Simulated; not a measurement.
# I(V) of Pb(111) / 4.5 Å / 1 layer Y(0001) / 5.5 Å / Pb(111), part 2 of 2

Wanted: I(V), the biased transmission and the potential profile of Pb(111) / 4.5 Å / 1 layer Y(0001) / 5.5 Å / Pb(111).

unnamed code; plane-wave DFT, PBE, PAW files; density and current solved under bias between two reservoirs (Landauer), atoms on ideal sites; PAW set soft_1.

So far. Step 2 (With a voltage probe of 100 meV): The biased cycles converged, and the potential of a lead differs from one period to the next by at most 21 meV, within some hundredths of an eV as wanted.

### Step 3. Coherent transport alone

The probe is taken away, which leaves coherent transport: elastic scattering and the film's resonances stay, the loss of phase and energy in the film goes, and states bound in the film are filled by rule, by the side they lie on.

input.yaml reads:

```yaml
crystal:
  lattice:
    - [3.5007442523, 0.0, 0.0]
    - [-1.7503721261, 3.0317334546, 0.0]
    - [0.0, 0.0, 75.4502228287]
  atoms:
    - { symbol: Pb, position: [0.0, 0.0, 0.0927763993] }
    - { symbol: Pb, position: [0.3333333333, 0.6666666667, 0.1306602597] }
    - { symbol: Pb, position: [0.6666666667, 0.3333333333, 0.1685441202] }
    - { symbol: Pb, position: [0.0, 0.0, 0.2064279806] }
    - { symbol: Pb, position: [0.3333333333, 0.6666666667, 0.2443118411] }
    - { symbol: Pb, position: [0.6666666667, 0.3333333333, 0.2821957016] }
    - { symbol: Pb, position: [0.0, 0.0, 0.320079562] }
    - { symbol: Pb, position: [0.3333333333, 0.6666666667, 0.3579634225] }
    - { symbol: Pb, position: [0.6666666667, 0.3333333333, 0.3958472829] }
    - { symbol: Pb, position: [0.0, 0.0, 0.4337311434] }
    - { symbol: "Y", position: [0.3333333333, 0.6666666667, 0.4933731143] }
    - { symbol: Pb, position: [0.6666666667, 0.3333333333, 0.5662688566] }
    - { symbol: Pb, position: [0.0, 0.0, 0.6041527171] }
    - { symbol: Pb, position: [0.3333333333, 0.6666666667, 0.6420365775] }
    - { symbol: Pb, position: [0.6666666667, 0.3333333333, 0.679920438] }
    - { symbol: Pb, position: [0.0, 0.0, 0.7178042984] }
    - { symbol: Pb, position: [0.3333333333, 0.6666666667, 0.7556881589] }
    - { symbol: Pb, position: [0.6666666667, 0.3333333333, 0.7935720194] }
    - { symbol: Pb, position: [0.0, 0.0, 0.8314558798] }
    - { symbol: Pb, position: [0.3333333333, 0.6666666667, 0.8693397403] }
    - { symbol: Pb, position: [0.6666666667, 0.3333333333, 0.9072236007] }
kpoints:
  mp_grid: { grid: [6, 6, 1] }
hamiltonian:
  xc: pbe
  pseudopotentials: { kind: paw, paw: { folder: soft_1 } }
scf:
  occupations: { method: fermi_dirac, width: 0.1 }
  max_iter: 80
output:
  current_voltage:
    leads: [[4, 5], [15, 16]]
    bias: [0.5]
    kmesh: [12, 12]
    de: 0.036
    electrode_ends: [9, 11]
  write_potential: true
  write_density: true
  volumetric_format: npy
```

On the command line:

```bash
$ dft run input.yaml --threads 4 --pin off --max-ram 15360MiB --backend cpu --events-out ev --progress --plain --runs-dir out
```

Numbers of over 12 decimals in the logs are rounded to 6 here.

Output:

```text
[...]
Crystal: 21 atoms, lattice volume = 800.778 Å³
Basis set: ecut = 420 eV, 15571 PW (Γ)
Bands: 175, of which v1, the nominal top of the filled ones, is band 146 counted from 1 (145 counted from 0)
Symmetry: 6 space group operations
[...]
k-points: 7 of 36 (time reversal used)
[...]
SCF iter   1: F=—  HF=-242023.581909 eV  |F-HF|=—  |Δ(HF+E_count)|=         —  Δρ=1.14e-2  dr2=4.02e1  ethr=3.10e-3  ⟨swp⟩=7.6  Hψ=4914  notcnv=0
[...]
SCF iter  11: F=-242022.979084 eV  HF=-242022.979084 eV  |F-HF|=2.62e-10  |Δ(HF+E_count)|=  7.28e-10  Δρ=3.52e-7  dr2=2.26e-9  ethr=3.44e-11  ⟨swp⟩=2.1  Hψ=2266  notcnv=0
SCF 1 converged in 11 iterations: F = -242022.979084 eV  dr2 = 2.26e-9
[...]
bias +0 V, iteration  1: dr2 2.26e-2 eV, mean Fermi level 8.2077 eV
bias +0 V, iteration  2: dr2 5.92e-4 eV, mean Fermi level 8.2082 eV
bias +0 V, iteration  3: dr2 1.19e-4 eV, mean Fermi level 8.2084 eV
bias +0 V, iteration  4: dr2 2.19e-5 eV, mean Fermi level 8.2084 eV
bias +0 V, iteration  5: dr2 4.70e-6 eV, mean Fermi level 8.2085 eV
bias +0 V, iteration  6: dr2 3.50e-7 eV, mean Fermi level 8.2085 eV
bias +0 V, iteration  7: dr2 6.96e-8 eV, mean Fermi level 8.2085 eV
bias +0.5 V, iteration  1: dr2 1.66e2 eV, mean Fermi level 8.1620 eV
bias +0.5 V, iteration  2: dr2 1.73e1 eV, mean Fermi level 8.1975 eV
bias +0.5 V, iteration  3: dr2 6.59e-1 eV, mean Fermi level 8.1917 eV
bias +0.5 V, iteration  4: dr2 1.64e-2 eV, mean Fermi level 8.1988 eV
bias +0.5 V, iteration  5: dr2 5.25e-4 eV, mean Fermi level 8.1991 eV
bias +0.5 V, iteration  6: dr2 4.23e-4 eV, mean Fermi level 8.1991 eV
bias +0.5 V, iteration  7: dr2 1.09e-4 eV, mean Fermi level 8.1992 eV
bias +0.5 V, iteration  8: dr2 2.87e-6 eV, mean Fermi level 8.1993 eV
bias +0.5 V, iteration  9: dr2 4.70e-7 eV, mean Fermi level 8.1993 eV
bias +0.5 V, iteration 10: dr2 3.68e-8 eV, mean Fermi level 8.1993 eV
transmission: 78 of 741 steps passed
transmission: 149 of 741 steps passed
[...]
transmission: 741 of 741 steps passed
[...]
SCF converged after 11 iterations
Free energy (F): -242022.979084 eV
[...]
Internal energy: -242022.459365 eV  (E = F + TS)
E sigma→0 (E₀):  -242022.719225 eV
Entropy (-TS):   -0.519719 eV (-24.749 meV/atom)
Fermi energy:    8.204604 eV
[...]
--- Band table (eV; the first three rows and the last of 7) ---
  k-point 0: bands = [... 142 lower, 10.5648, 11.3572, 11.5710, 11.7830, 11.7830, 11.9913, 12.3716, 12.9504, ... 25 higher]
  k-point 1: bands = [... 142 lower, 10.2054, 10.2147, 10.3740, 10.3778, 10.3872, 10.6207, 10.6286, 10.8109, ... 25 higher]
  k-point 2: bands = [... 142 lower, 7.4863, 7.6981, 7.7059, 8.0119, 8.2100, 8.2672, 8.2724, 8.3751, ... 25 higher]
  k-point 6: bands = [... 142 lower, 6.5520, 6.5553, 6.5553, 6.5571, 6.8091, 6.8163, 7.0783, 7.0795, ... 25 higher]
--- Current–voltage curve ---
[...]
electrodes : end at 32.73 and 42.73 Å
  density    : 224 bands, filled at a thermal energy of 1.000e-1 eV; current at 300 K
[...]
At 0 V the conductance is 2.3912e-5 S, 2.2530e14 S/m².
  At 0.5 V, more electrons lie in bound states, which couple to no lead and are filled by their side, than have moved since 0 V: before a thin film that holds them the field can be low. See output.current_voltage.electrode_ends.
```

Elapsed: 4.4 min, on 4 threads of Arm Neoverse V1, shared host; peak memory 3.6 GiB; 17 min of CPU time.

Numbers from this step:

| Property | Result |
| --- | --- |
| conductance at 0 V | 2.25e14 S/m² |
| conductance at 0 V per cell | 0.3086 G₀ |
| current at 0.5 V | 8.11e-6 A |
| voltage drop at 0.5 V | 0.4473 V |
| I/V at the lowest positive bias, per cell | 0.2094 G₀ |

Cell area 10.613 Å². Current through one cell, I against bias:

```csv
bias (V),"current through one cell, I (μA)"
0.000,0
0.500,8.11
```

Curves for up to five of the biases; the window between the two Fermi levels is ±V/2. Table of transmission per spin, zone mean by energy, zero at the mean Fermi level; read off at these points:

| energy (eV) | 0 V | 0.5 V |
| --- | --- | --- |
| -0.540 | - | 0.0312 |
| -0.504 | - | 0.0321 |
| -0.432 | - | 0.0352 |
| -0.396 | - | 0.0374 |
| -0.324 | - | 0.0441 |
| -0.288 | 0.111 | 0.0493 |
| -0.216 | 0.140 | 0.0654 |
| -0.180 | 0.157 | 0.0832 |
| -0.144 | 0.185 | 0.111 |
| -0.072 | 0.243 | 0.178 |
| -0.036 | 0.273 | 0.178 |
| 0.000 | 0.313 | 0.193 |
| 0.036 | 0.357 | 0.223 |
| 0.072 | 0.365 | 0.242 |
| 0.144 | 0.300 | 0.302 |
| 0.180 | 0.307 | 0.346 |
| 0.216 | 0.321 | 0.383 |
| 0.252 | 0.350 | 0.394 |
| 0.288 | 0.308 | 0.322 |
| 0.324 | - | 0.322 |
| 0.396 | - | 0.349 |
| 0.432 | - | 0.392 |
| 0.504 | - | 0.316 |
| 0.540 | - | 0.307 |

The open channels of the leads at 0 V, zone mean by energy, zero at the Fermi level:

```
energy (eV)  channels left  channels right
     -0.288           1.26            1.26
     -0.252           1.26            1.26
     -0.216           1.26            1.26
     -0.180           1.30            1.30
     -0.144           1.38            1.38
     -0.108           1.34            1.34
     -0.072           1.34            1.34
     -0.036           1.34            1.34
      0.000           1.34            1.34
      0.036           1.34            1.34
      0.072           1.34            1.34
      0.108           1.34            1.34
      0.144           1.17            1.34
      0.180           1.22            1.22
      0.216           1.22            1.22
      0.252           1.22            1.22
      0.288           1.22            1.22
```

The Hartree potential energy less that at 0 V, planar mean, 0.5 V by z:

z (Å), Hartree potential energy less that at 0 V, planar mean, 0.5 V (eV) and a bar from the least value:
```
      0.0     -0.012 ###############
      2.5      0.106 ######################
      5.0      0.215 ############################
      7.5      0.240 ##############################
     10.0      0.240 ##############################
     12.5      0.238 ##############################
     15.0      0.232 ##############################
     17.5      0.223 #############################
     20.0      0.217 #############################
     22.5      0.219 #############################
     25.0      0.214 ############################
     27.5      0.203 ############################
     30.0      0.206 ############################
     32.5      0.214 ############################
     35.0      0.181 ##########################
     37.5      0.210 ############################
     40.0     -0.105 #########
     42.5     -0.232 ##
     45.0     -0.219 ##
     47.5     -0.224 ##
     50.0     -0.221 ##
     52.5     -0.230 ##
     55.0     -0.239 #
     57.5     -0.242 #
     60.0     -0.253 
     62.5     -0.257 
     65.0     -0.258 
     67.5     -0.257 
     70.0     -0.244 #
     72.5     -0.149 #######
     75.0     -0.033 ##############
```

The conductance at 0 V is 2.3e14 S/m², 11 % over the 2.0e14 S/m² of the last finished run.

### Step 4. Summary of results

| Item | Value |
| --- | --- |
| conductance at 0 V, with the probe | 2.0e14 S/m² |
| current density at 0.5 V, with the probe | 7.62e13 A/m² |
| voltage drop at 0.5 V, with the probe | 0.445 V |

**Reading.** With the voltage probe the junction passes 7.6e13 A/m² at 0.5 V and has a conductance of 2.0e14 S/m² at 0 V. With 0.28 G0 per surface cell the junction lies between tunnelling and contact. 89.1 % of the bias falls between the cuts in the two leads at 0.5 V, the rest at the reservoirs. The conductance at 0 V is 1.3 times I/V at 0.5 V: with the probe the transmission lists the coherent part alone, so this isn't traced here. On every other k-point the current with the probe differs by up to 11 % (at 0.5 V), so the mesh isn't converged. On every other k-point the current without the probe differs by up to 12 % (at 0.5 V), so the mesh isn't converged. With the voltage probe the current at 0.5 V is 0.997 times that of coherent transport alone, a difference no larger than the currents' own change on the half mesh. Spin-orbit coupling is left out, which matters for Pb. Y(0001) is compressed by 4.1 % in plane to fit Pb(111).

[Logs are printed without paths, hosts, clocks, repeated set-up lines and the standing remarks that a program may print on its own settings, such as how far it seeks lower states.]

[Hosts, paths, dates, database ids (printed as entryN), source tags and the programs' standing remarks are cut or masked in the printed files.]
